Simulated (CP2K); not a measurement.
# NEXAFS of phenol from linear-response TDDFT, part 2 of 2

Wanted: line positions and strengths at the O K edge of phenol.

CP2K 2026.2; core excitations of phenol by linear-response TDDFT with core-valence separation.

So far. Step 4 (GW2X correction, O K edge): Against PBEh(45%) in aug-cc-pVDZ, the leading line moves by +5.29 eV, to 536.09 eV. Step 5 (Another functional, O K edge): Against PBEh(45%) in aug-cc-pVDZ, the leading line moves by +6.11 eV, to 536.91 eV; the strength of O1's goes from 0.0192 to 0.0273. The next line of O1 over the strength cut lies 1.38 eV higher, against 0.75.

## (6) GW2X on another functional, O K edge

Level of this step: core excitations by linear-response TDDFT with core-valence separation, all-electron GAPW, PBEh(60%), GW2X correction of the core level (CP2K).

Changed: functional from PBEh(45%) to PBEh(60%) and GW2X switched on. The orbitals of the earlier run with this functional and basis are copied in, so most of the SCF is skipped.

run.inp reads:

```
&GLOBAL
  PROJECT mol
  RUN_TYPE ENERGY
  PRINT_LEVEL LOW
  PREFERRED_DIAG_LIBRARY SCALAPACK
&END GLOBAL
&FORCE_EVAL
  &DFT
    BASIS_SET_FILE_NAME EMSL_BASIS_SETS
    POTENTIAL_FILE_NAME POTENTIAL
    AUTO_BASIS RI_XAS MEDIUM
    CHARGE 0
    &MGRID
      CUTOFF 300
      REL_CUTOFF 50
      NGRIDS 5
    &END MGRID
    &QS
      METHOD GAPW
    &END QS
    &POISSON
      PERIODIC NONE
      PSOLVER WAVELET
    &END POISSON
    &SCF
      SCF_GUESS RESTART
      EPS_SCF 1.0E-07
      MAX_SCF 60
    &END SCF
    &XC
      &XC_FUNCTIONAL
        &HYB_GGA_XC_PBEH
          _BETA 0.60
        &END HYB_GGA_XC_PBEH
      &END XC_FUNCTIONAL
      &HF
        FRACTION 0.6
        &MEMORY
          MAX_MEMORY 6000
        &END MEMORY
      &END HF
    &END XC
    &XAS_TDP
      &DONOR_STATES
        DEFINE_EXCITED BY_INDEX
        ATOM_LIST 1
        STATE_TYPES 1s
        N_SEARCH 7
        LOCALIZE
      &END DONOR_STATES
      TAMM_DANCOFF T
      N_EXCITED 30
      GRID O 150 200
      &KERNEL
        RI_REGION 3
        &XC_FUNCTIONAL
          &HYB_GGA_XC_PBEH
            _BETA 0.60
          &END HYB_GGA_XC_PBEH
        &END XC_FUNCTIONAL
        &EXACT_EXCHANGE
          FRACTION 0.6
        &END EXACT_EXCHANGE
      &END KERNEL
      &GW2X
      &END GW2X
    &END XAS_TDP
    &LOCALIZE
    &END LOCALIZE
  &END DFT
  &SUBSYS
    &CELL
      ABC 14 14 14
      PERIODIC NONE
    &END CELL
    &TOPOLOGY
      &CENTER_COORDINATES
      &END CENTER_COORDINATES
    &END TOPOLOGY
    &COORD
      O     2.455066   -0.393428   -0.355547
      C     1.105488   -0.188390   -0.162803
      C     0.232012   -1.209105   -0.557007
      C    -1.142463   -1.037197   -0.385478
      C    -1.653354    0.138858    0.175897
      C    -0.771582    1.149028    0.569868
      C     0.606365    0.990063    0.403889
      H     2.933232    0.387361   -0.025623
      H     0.640781   -2.119669   -0.993709
      H    -1.821022   -1.832257   -0.695462
      H    -2.727173    0.264883    0.305460
      H    -1.153351    2.070305    1.009710
      H     1.296001    1.779547    0.710805
    &END COORD
    &KIND O
      BASIS_SET aug-cc-pVDZ
      POTENTIAL ALL
    &END KIND
    &KIND C
      BASIS_SET aug-cc-pVDZ
      POTENTIAL ALL
    &END KIND
    &KIND H
      BASIS_SET aug-cc-pVDZ
      POTENTIAL ALL
    &END KIND
  &END SUBSYS
&END FORCE_EVAL
```

Launch:

```sh
$ OMP_NUM_THREADS=4 cp2k.psmp -i run.inp -o run.out
```

Numbers of over 12 decimals in the logs are rounded to 6 here.

What it wrote:

```text
 [... SCF ...]
 Total energy:                                              -307.198960
 [...]
  # Start of calculations for donor state of type 1s for atom   1 of kind O
    The following localized MO(s) have been associated with the donor state(s)
    based on the overlap with the components of a minimal STO basis:
                                             Spin   MO index     overlap(sum)
                                                1          1          0.99594
[...]
4                        0.000046
      Final GW2X shift for this donor MO (eV):  -2.052351
    Calculations done:
    First singlet XAS excitation energy (eV):                534.855886
    Ionization potentials for XPS (GW2X):                    539.349711
  !===========================================================================!
  !     End of TDDFPT driven X-rays absorption spectroscopy calculations      !
  !===========================================================================!
 ENERGY| Total FORCE_EVAL ( QS ) energy [hartree]           -305.591434
```

Elapsed: 18 s, on 4 threads of Arm Neoverse V2, shared host; peak memory 2.8 GiB.

The closing ENERGY line (-305.591 Ha) differs from the SCF total energy (-307.199 Ha); it is printed after the GW2X step and isn't used here.

Against PBEh(45%) in aug-cc-pVDZ, the leading line moves by +4.06 eV, to 534.86 eV. The next line of O1 over the strength cut lies 1.38 eV higher, against 0.75.

```
atom  GW2X shift (eV)  core ionisation energy (eV)  leading line (eV)  term value (eV)
  O1            -2.05                       539.35             534.86             4.49
```

## (7) Another basis, O K edge

Changed: basis from aug-cc-pVDZ to aug-pc-1.

run.inp reads:

```
&GLOBAL
  PROJECT mol
  RUN_TYPE ENERGY
  PRINT_LEVEL LOW
  PREFERRED_DIAG_LIBRARY SCALAPACK
&END GLOBAL
&FORCE_EVAL
  &DFT
    BASIS_SET_FILE_NAME EMSL_BASIS_SETS
    POTENTIAL_FILE_NAME POTENTIAL
    AUTO_BASIS RI_XAS MEDIUM
    CHARGE 0
    &MGRID
      CUTOFF 300
      REL_CUTOFF 50
      NGRIDS 5
    &END MGRID
    &QS
      METHOD GAPW
    &END QS
    &POISSON
      PERIODIC NONE
      PSOLVER WAVELET
    &END POISSON
    &SCF
      SCF_GUESS ATOMIC
      EPS_SCF 1.0E-07
      MAX_SCF 60
    &END SCF
    &XC
      &XC_FUNCTIONAL
        &HYB_GGA_XC_PBEH
          _BETA 0.45
        &END HYB_GGA_XC_PBEH
      &END XC_FUNCTIONAL
      &HF
        FRACTION 0.45
        &MEMORY
          MAX_MEMORY 6000
        &END MEMORY
      &END HF
    &END XC
    &XAS_TDP
      &DONOR_STATES
        DEFINE_EXCITED BY_INDEX
        ATOM_LIST 1
        STATE_TYPES 1s
        N_SEARCH 7
        LOCALIZE
      &END DONOR_STATES
      TAMM_DANCOFF T
      N_EXCITED 30
      GRID O 150 200
      &KERNEL
        RI_REGION 3
        &XC_FUNCTIONAL
          &HYB_GGA_XC_PBEH
            _BETA 0.45
          &END HYB_GGA_XC_PBEH
        &END XC_FUNCTIONAL
        &EXACT_EXCHANGE
          FRACTION 0.45
        &END EXACT_EXCHANGE
      &END KERNEL
    &END XAS_TDP
    &LOCALIZE
    &END LOCALIZE
  &END DFT
  &SUBSYS
    &CELL
      ABC 14 14 14
      PERIODIC NONE
    &END CELL
    &TOPOLOGY
      &CENTER_COORDINATES
      &END CENTER_COORDINATES
    &END TOPOLOGY
    &COORD
      O     2.455066   -0.393428   -0.355547
      C     1.105488   -0.188390   -0.162803
      C     0.232012   -1.209105   -0.557007
      C    -1.142463   -1.037197   -0.385478
      C    -1.653354    0.138858    0.175897
      C    -0.771582    1.149028    0.569868
      C     0.606365    0.990063    0.403889
      H     2.933232    0.387361   -0.025623
      H     0.640781   -2.119669   -0.993709
      H    -1.821022   -1.832257   -0.695462
      H    -2.727173    0.264883    0.305460
      H    -1.153351    2.070305    1.009710
      H     1.296001    1.779547    0.710805
    &END COORD
    &KIND O
      BASIS_SET aug-pc-1
      POTENTIAL ALL
    &END KIND
    &KIND C
      BASIS_SET aug-pc-1
      POTENTIAL ALL
    &END KIND
    &KIND H
      BASIS_SET aug-pc-1
      POTENTIAL ALL
    &END KIND
  &END SUBSYS
&END FORCE_EVAL
```

What it wrote:

```text
 [... SCF ...]
 Total energy:                                              -307.087564
 [...]
  # Start of calculations for donor state of type 1s for atom   1 of kind O
    The following localized MO(s) have been associated with the donor state(s)
    based on the overlap with the components of a minimal STO basis:
                                             Spin   MO index     overlap(sum)
                                                1          1          0.99515
    The next best overlap for spin 1 is 0.00000 for MO with index    1
    Mulliken population analysis retricted to the associated MO(s) yields:
                                                  Spin  MO index     charge
                                                     1         1      0.995
    Calculations done:
    First singlet XAS excitation energy (eV):                530.241617
  !===========================================================================!
  !     End of TDDFPT driven X-rays absorption spectroscopy calculations      !
  !===========================================================================!
 ENERGY| Total FORCE_EVAL ( QS ) energy [hartree]           -307.087564
```

It took 54 s on 4 threads; peak memory 2.8 GiB; 2.5 min of CPU time.

Against PBEh(45%) in aug-cc-pVDZ, the leading line moves by -0.56 eV, to 530.24 eV.

```
                  atom  energy (eV)  states  strength, one atom
O1 (bonded to C and H)       530.24       1              0.0197
                             530.99       1              0.0105
                             532.37       1              0.0066
                             532.40       1              0.0064
```

## (8) Another input, O K edge

In this try the input is made faulty on purpose, to show what that does.

run.inp reads:

```
&GLOBAL
  PROJECT mol
  RUN_TYPE ENERGY
  PRINT_LEVEL LOW
  PREFERRED_DIAG_LIBRARY SCALAPACK
&END GLOBAL
&FORCE_EVAL
  &DFT
    BASIS_SET_FILE_NAME EMSL_BASIS_SETS
    POTENTIAL_FILE_NAME POTENTIAL
    AUTO_BASIS RI_XAS MEDIUM
    CHARGE 0
    &MGRID
      CUTOFF 300
      REL_CUTOFF 50
      NGRIDS 5
    &END MGRID
    &QS
      METHOD GAPW
    &END QS
    &POISSON
      PERIODIC NONE
      PSOLVER WAVELET
    &END POISSON
    &SCF
      SCF_GUESS ATOMIC
      EPS_SCF 1.0E-07
      MAX_SCF 3
    &END SCF
    &XC
      &XC_FUNCTIONAL
        &HYB_GGA_XC_PBEH
          _BETA 0.45
        &END HYB_GGA_XC_PBEH
      &END XC_FUNCTIONAL
      &HF
        FRACTION 0.45
        &MEMORY
          MAX_MEMORY 6000
        &END MEMORY
      &END HF
    &END XC
    &XAS_TDP
      &DONOR_STATES
        DEFINE_EXCITED BY_INDEX
        ATOM_LIST 1
        STATE_TYPES 1s
        N_SEARCH 7
        LOCALIZE
      &END DONOR_STATES
      TAMM_DANCOFF T
      N_EXCITED 30
      GRID O 150 200
      &KERNEL
        RI_REGION 3
        &XC_FUNCTIONAL
          &HYB_GGA_XC_PBEH
            _BETA 0.45
          &END HYB_GGA_XC_PBEH
        &END XC_FUNCTIONAL
        &EXACT_EXCHANGE
          FRACTION 0.45
        &END EXACT_EXCHANGE
      &END KERNEL
    &END XAS_TDP
    &LOCALIZE
    &END LOCALIZE
  &END DFT
  &SUBSYS
    &CELL
      ABC 14 14 14
      PERIODIC NONE
    &END CELL
    &TOPOLOGY
      &CENTER_COORDINATES
      &END CENTER_COORDINATES
    &END TOPOLOGY
    &COORD
      O     2.455066   -0.393428   -0.355547
      C     1.105488   -0.188390   -0.162803
      C     0.232012   -1.209105   -0.557007
      C    -1.142463   -1.037197   -0.385478
      C    -1.653354    0.138858    0.175897
      C    -0.771582    1.149028    0.569868
      C     0.606365    0.990063    0.403889
      H     2.933232    0.387361   -0.025623
      H     0.640781   -2.119669   -0.993709
      H    -1.821022   -1.832257   -0.695462
      H    -2.727173    0.264883    0.305460
      H    -1.153351    2.070305    1.009710
      H     1.296001    1.779547    0.710805
    &END COORD
    &KIND O
      BASIS_SET aug-cc-pVDZ
      POTENTIAL ALL
    &END KIND
    &KIND C
      BASIS_SET aug-cc-pVDZ
      POTENTIAL ALL
    &END KIND
    &KIND H
      BASIS_SET aug-cc-pVDZ
      POTENTIAL ALL
    &END KIND
  &END SUBSYS
&END FORCE_EVAL
```

What it wrote:

```text
[banner, memory and clock lines left out]
 [... set-up lines ...]
 [... banner ...]
 TOTAL NUMBERS AND MAXIMUM NUMBERS
  Total number of            - Atomic kinds:                                   3
                             - Atoms:                                         13
                             - Shell sets:                                    86
                             - Shells:                                        93
                             - Primitive Cartesian functions:                161
                             - Cartesian basis functions:                    229
                             - Spherical basis functions:                    215
  Maximum angular momentum of the orbital basis functions:                     2
 SCF PARAMETERS         Density guess:                                    ATOMIC
                        max_scf:                                               3
                        max_scf_history:                                       0
                        max_diis:                                              4
                        eps_scf:                                        1.00E-07
                        eps_scf_history:                                0.00E+00
                        eps_diis:                                       1.00E-01
                        eps_eigval:                                     1.00E-05
                        level_shift [a.u.]:                             0.000000
                        Mixing method:                           DIRECT_P_MIXING
                        No outer SCF
 Extrapolation method: initial_guess
 Number of electrons:                                                         50
 Number of occupied orbitals:                                                 25
 Number of molecular orbitals:                                                25
 Number of orbital functions:                                                215
 Number of independent orbital functions:                                    215
 SCF WAVEFUNCTION OPTIMIZATION
  Step     Update method      Time    Convergence         Total energy    Change
     1 P_Mix/Diag. 0.40E+00   10.7     4.60857955      -309.3211984527 -3.09E+02
     2 P_Mix/Diag. 0.40E+00    2.5     2.66807968      -308.2059138258  1.12E+00
     3 P_Mix/Diag. 0.40E+00    2.5     1.59467941      -307.6966624112  5.09E-01
  Leaving inner SCF loop after reaching     3 steps.
  Electronic density on regular grids:        -37.0322221137       12.9677778863
  Core density on regular grids:               50.0000000000       -0.0000000000
  Hard and soft densities (Lebedev):         -297.3231029203     -284.3553246551
  Total Rho_soft + Rho1_hard - Rho1_soft      -50.0000003789
  Total charge density (r-space):              -0.0000003789
  Total Rho_soft + Rho0_soft (g-space):        -0.0000004601
  Overlap energy of the core charge distribution:               1.13707e-05
  Self energy of the core charge distribution:               -256.049444
  Core Hamiltonian energy:                                    -48.883842
  Hartree energy:                                              96.446389
  Exchange-correlation energy:                                 -9.734622
  Hartree-Fock Exchange energy:                               -18.536894
  GAPW| Exc from hard and soft atomic rho1:                   -14.528073
  GAPW| local Eh = 1 center integrals:                        -56.410189
  Total energy:                                              -307.696662
 *******************************************************************************
 *   ___                                                                       *
 *  /   \                                                                      *
 * [ABORT]                                                                     *
 *  \___/     SCF run NOT converged. To continue the calculation regardless,   *
 *    |             please set the keyword IGNORE_CONVERGENCE_FAILURE.         *
 *  O/|                                                                        *
 * /| |                                                                        *
 * / \                                                            qs_scf.F:702 *
 *******************************************************************************
```

The job ended after 18 s (4 threads; peak memory 2.6 GiB).

No converged result was reached; the numbers in the log don't describe the system.

The fault put into the input: the SCF is cut at three steps.

## (9) The O K edge level by level

```
           level  exact exchange (%)  O1 (eV)
       PBEh(45%)                  45   530.80
       PBEh(60%)                  60   536.91
PBEh(45%) + GW2X                  45   536.09
PBEh(60%) + GW2X                  60   534.86
```

Leading lines.

## (10) Results

* O 1s ionisation energy, PBEh(45%) + GW2X: O1 539.28 eV
* O K edge, leading lines, PBEh(45%) + GW2X: O1 536.09 eV

What this shows: With GW2X the ionisation energy of O1 follows the functional less (539.28 and 539.35 eV) than the term value does (3.19 and 4.49 eV). At the O K edge the leading line of O1 moves from 530.8 eV (PBEh(45%)) to 536.9 eV (PBEh(60%)); with GW2X it lies at 536.1 eV (PBEh(45%)) and 534.9 eV (PBEh(60%)). Lines are vertical, at one geometry, with no vibrational structure. GW2X ionisation energies and lines can be off by 1 to 2 eV either way, and a good line position may hide errors that cancel. These values hold no scalar relativity, about 0.4 eV for O 1s. Rydberg lines, and the discretised continuum above threshold, depend on the basis and the box.

[Banner, clock and machine lines of the logs are left out without a mark of their own.]

[Logs are printed without paths, hosts, clocks, repeated set-up lines and the standing remarks that a program may print on its own settings, such as how far it seeks lower states.]

[Hosts, paths, dates, database ids (printed as entryN), source tags and the programs' standing remarks are cut or masked in the printed files.]
